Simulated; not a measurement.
Entries from a set of simulations; values are calculated unless marked as measured.

## Pt(111) / 4.5 Å / 2 layers Zn(0001) / 4.5 Å / Pt(111): current against voltage

The cell holds 24 atoms: 22 Pt and 2 Zn. Its edges and angles: a = 2.773 Å, b = 2.773 Å, c = 70.569 Å, α = 90.0°, β = 90.0°, γ = 120.0°. It derives from Pt and Zn. Regions: left lead, 11 atoms (11 Pt); right lead, 11 atoms (11 Pt); film, 2 atoms (2 Zn). Vacuum lies along c.

```
method                                   : plane-wave DFT, PBE, PAW files; density and current solved under bias between two reservoirs (Landauer), atoms on ideal sites; PAW set soft_1
program                                  : unnamed code
settings of one run                      : cutoff 420 eV, 8×8×1 k-mesh, Fermi-Dirac occupations, smearing width 0.1 eV, lead face Pt(111), film Zn(0001), film layers 2, gap left 4.5 Å, gap right 4.5 Å, PAW set soft 1
cost                                     : 2 runs, 19 min in all on 4 threads of Arm Neoverse V1, shared host (the runs of this entry)
notes                                    : The program’s warnings: xc potential rough in thin density. On every other k-point the current with the probe differs by up to 6.0 % (at 0.5 V), a sign, though no proof, that the mesh serves. Spin-orbit coupling is left out, which matters for Pt.
conductance at 0 V, with the probe       : 1.0e14 S/m²
current density at 0.5 V, with the probe : 4.81e13 A/m²
voltage drop at 0.5 V, with the probe    : 0.489 V
```

With the voltage probe the junction passes 4.8e13 A/m² at 0.5 V and has a conductance of 1.0e14 S/m² at 0 V. With 0.088 G0 per surface cell the junction lies between tunnelling and contact.

[Logs are printed without paths, hosts, clocks, repeated set-up lines and the standing remarks that a program may print on its own settings, such as how far it seeks lower states.]

[Hosts, paths, dates, database ids (printed as entryN), source tags and the programs' standing remarks are cut or masked in the printed files.]
